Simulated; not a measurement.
# InS monolayer under uniaxial strain along a, the zigzag direction, with the width clamped, part 3 of 3

Wanted: the shifts of the zone-centre modes of InS monolayer with strain.

DFT PBEsol, scalar-relativistic, plane waves, PAW; PAW set soft_1.

So far, highest optical mode at the zone centre (no LO-TO term) (cm⁻¹): step 4 (zone-centre response at rest) 290; step 6 (strain 5 %) 274.

**7. A member of the series: uniaxial strain of -3 % along a, the zigzag direction, with the width clamped (continued)**

The steps of the relaxation:

```tsv
step	energy less that of the first step (eV)	largest force component (eV/Å)
1	0.0000	0.0902
2	-0.0013	0.0380
3	-0.0015	0.0075
4	-0.0015	0.0001
5	-0.0015	0.0001
```

Forces are held to the 4 operations that the run works with; a distortion that breaks them can't arise in this run.

The atoms that moved most (Å):

```tsv
atom	dx	dy	dz	length
S4	0.000	-0.004	-0.010	0.011
S3	0.000	-0.004	0.010	0.011
```

Numbers from this step:

```yaml
gap_on_the_k_mesh: 2.117 eV
area_per_atom: 3.104 Å²
```

The largest force component left is 0.098 meV/Å.

**8. Modes of this member: uniaxial strain of -3 % along a, the zigzag direction, with the width clamped**

The zone-centre modes follow for uniaxial strain of -3 % along a, the zigzag direction, with the width clamped.

File input.yaml:

```yaml
crystal:
  lattice:
    - [3.7288751359, 0.0, 0.0]
    - [-1.8644375679, 3.3291758713, 0.0]
    - [0.0, 0.0, 33.7]
  atoms:
    - { symbol: In, position: [0.3352905659, 0.6705811319, 0.3675680788] }
    - { symbol: In, position: [0.3352905659, 0.6705811319, 0.2852509123] }
    - { symbol: S, position: [0.6647094341, 0.3294188681, 0.4038018103] }
    - { symbol: S, position: [0.6647094341, 0.3294188681, 0.2490171808] }
  periodic: [true, true, false]
kpoints:
  mp_grid: { grid: [9, 9, 1] }
hamiltonian:
  xc: pbesol
  pseudopotentials: { kind: paw, paw: { folder: soft_1 }, xc_functional: pbe }
scf:
  occupations: { method: fixed }
output:
  eigenvalues: true
phonons:
  method: dfpt
```

On the command line:

```bash
dft run input.yaml --threads 4 --pin off --max-ram 16384MiB --backend cpu --events-out ev --progress --plain --runs-dir out
```

Numbers of over 12 decimals in the logs are rounded to 6 here.

Output:

```text
[...]
Crystal: 4 atoms, lattice volume = 418.355 Å³
Basis set: ecut = 420 eV, 8189 PW (Γ), exchange–correlation on 54×54×480 points (8 copies of the dense FFT grid, shifted against one another)
Bands: 23, of which v1, the nominal top of the filled ones, is band 19 counted from 1 (18 counted from 0)
Symmetry: 4 space group operations
[...]
k-point 1: bands = [... 15 lower, -7.6413, -7.0435, -6.9714, -6.5632, -3.8635, -2.3300, -1.4124, -0.3356]
  k-point 2: bands = [... 15 lower, -8.3480, -7.3681, -7.2626, -6.5478, -3.2539, -2.7575, -1.1837, -1.0476]
  k-point 24: bands = [... 15 lower, -8.8783, -8.6585, -8.0981, -6.7824, -3.3127, -2.9052, -1.9626, -0.9897]
[...]
ASR residual: 1.229e-4 → 0.000e0 eV/Å²; symmetrization residual: 4.884e-6 eV/Å²
[...]
ASR residual per site (eV/Å²): 2.61e-5 2.51e-5 1.23e-4 1.13e-4
[...]
[key lines of the parts left out:]
SCF converged after 10 iterations
Free energy (F): -12822.779526 eV
Fermi energy:    -6.493787 eV
```

It took 96 s on 4 threads of Arm Neoverse V1, shared host; peak memory 1.4 GiB.

Numbers from this step:

| Quantity | Value |
| --- | --- |
| sum-rule residual before enforcement | 1.23e-4 eV/Å² |
| highest optical mode at the zone centre (no LO-TO term) | 299.6 cm⁻¹ |
| lowest optical zone-centre mode | 41.73 cm⁻¹ |

Without the LO-TO term. Patterns of degenerate modes are one choice out of their space. The modes at Γ (shares of kinetic energy by element, %):

```tsv
mode	frequency (cm⁻¹)	symmetry	In %	S %
1	0.0	acoustic	78	22
2	0.0	acoustic	78	22
3	0.0	acoustic	78	22
4	41.7	A2	81	19
5	42.5	B1	81	19
6	135.7	A1	67	33
7	253.7	A2	19	81
8	254.6	B1	19	81
9	255.8	B2	22	78
10	256.8	A1	22	78
11	291.8	B1	22	78
12	299.6	A1	32	68
```

The lowest optical mode is real, 41.7 cm⁻¹, and the highest lies at 299.6 cm⁻¹.

For the highest optical mode at the zone centre (no LO-TO term), step 4 gave 290 cm⁻¹; this run, with strain -3 %, gives 300 cm⁻¹ (+3 %).

**9. All members side by side**

The members are set side by side, also those not shown above.

Energies are extrapolated to zero smearing, and E0 is that at rest; the cell is clamped and the atoms are relaxed. State of the crystal along the series:

```tsv
strain (%)	E - E0 (meV/atom)	gap on mesh (eV)
-3	5.888	2.117
-2	2.567	2.043
-1	0.6278	1.966
0	0	1.886
1	0.6091	1.796
2	2.392	1.705
3	5.282	1.614
4	9.221	1.522
5	14.15	1.43
```

Optical modes are counted from below at rest and tracked from member to member by their patterns, and modes that stay within 0.3 cm⁻¹ of each other stand once; labels, where given, are those at rest, then, where named, those of the strained cell; the cell is clamped and the atoms are relaxed. Optical modes along the series:

```tsv
strain (%)	optical mode 1 E'' single part (cm⁻¹)	optical mode 2 E'' to A2 single part (cm⁻¹)	optical mode 3 A1' to A1 (cm⁻¹)	optical mode 4 E'' to A2 single part (cm⁻¹)	optical mode 5 E'' single part (cm⁻¹)	optical mode 6 E' single part (cm⁻¹)	optical mode 7 E' to A1 single part (cm⁻¹)	optical mode 8 A2'' (cm⁻¹)	optical mode 9 A1' to A1 (cm⁻¹)
-3	42.55	41.73	135.7	253.7	254.6	255.8	256.8	291.8	299.6
-2	42.46	41.91	135.4	252.8	253.1	254.8	255.2	288.4	296.3
-1	42.36	42.08	135.1	251.5	251.5	253.6	253.6	285	293
0	42.25	42.25	134.8	250	250	252.1	252.1	281.7	289.7
1	42.12	42.39	134.6	248.2	248.4	250.3	250.6	278.4	286.5
2	41.98	42.53	134.2	246.1	246.9	248.2	249	275.1	283.3
3	41.82	42.66	133.9	243.7	245.2	245.9	247.4	271.9	280.2
4	41.65	42.77	133.5	241.2	243.5	243.3	245.7	268.9	277.2
5	41.46	42.86	133.2	238.3	241.6	240.5	243.9	265.9	274.3
```

Value and slope at zero strain of a cubic (a lower polynomial where under five rows exist) through the rows within 2 % of rest. Slopes at rest:

```tsv
mode	frequency (cm⁻¹)	shift per percent of strain (cm⁻¹)
optical mode 1 E'' single part	42.2	-0.12
optical mode 2 E'' to A2 single part	42.2	0.16
optical mode 3 A1' to A1	134.8	-0.3
optical mode 4 E'' to A2 single part	250	-1.68
optical mode 5 E'' single part	250	-1.54
optical mode 6 E' single part	252.1	-1.64
optical mode 7 E' to A1 single part	252.1	-1.54
optical mode 8 A2''	281.7	-3.33
optical mode 9 A1' to A1	289.7	-3.24
```

**10. Outcome**

```yaml
members: 9
highest_optical_mode_at_the_zone_centre_no_lo_to_term_at_rest: 289.7 cm⁻¹
optical_mode_6_e_single_part_shift_per_percent: -1.64 cm⁻¹
optical_mode_7_e_to_a1_single_part_shift_per_percent: -1.54 cm⁻¹
optical_mode_8_a2_shift_per_percent: -3.33 cm⁻¹
optical_mode_9_a1_to_a1_shift_per_percent: -3.24 cm⁻¹
```

The strain lowers the symmetry: the level at 252.1 cm⁻¹ splits, into 240.5 and 243.9 cm⁻¹ at +5 %. The fastest shift in the table of slopes is -3.3 cm⁻¹ for each percent (optical mode 8 A2''). The width is clamped, so the contraction across the strain that a free sheet shows is left out. These are harmonic frequencies at zero temperature: anharmonic shifts, linewidths and thermal expansion are left out. The starting cell was built on a prototype and not taken from a measurement. The PAW files were made for PBE; the program adapts parts of them to the functional of the run, but their partial waves stay those of PBE, an approximation that was not tested in this session. Only the zone centre was solved, so an instability at another wavevector cannot show here. In a sheet the LO-TO splitting vanishes at the zone centre, so no such term is missing here.

[Logs are printed without paths, hosts, clocks, repeated set-up lines and the standing remarks that a program may print on its own settings, such as how far it seeks lower states.]

[Hosts, paths, dates, database ids (printed as entryN), source tags and the programs' standing remarks are cut or masked in the printed files.]
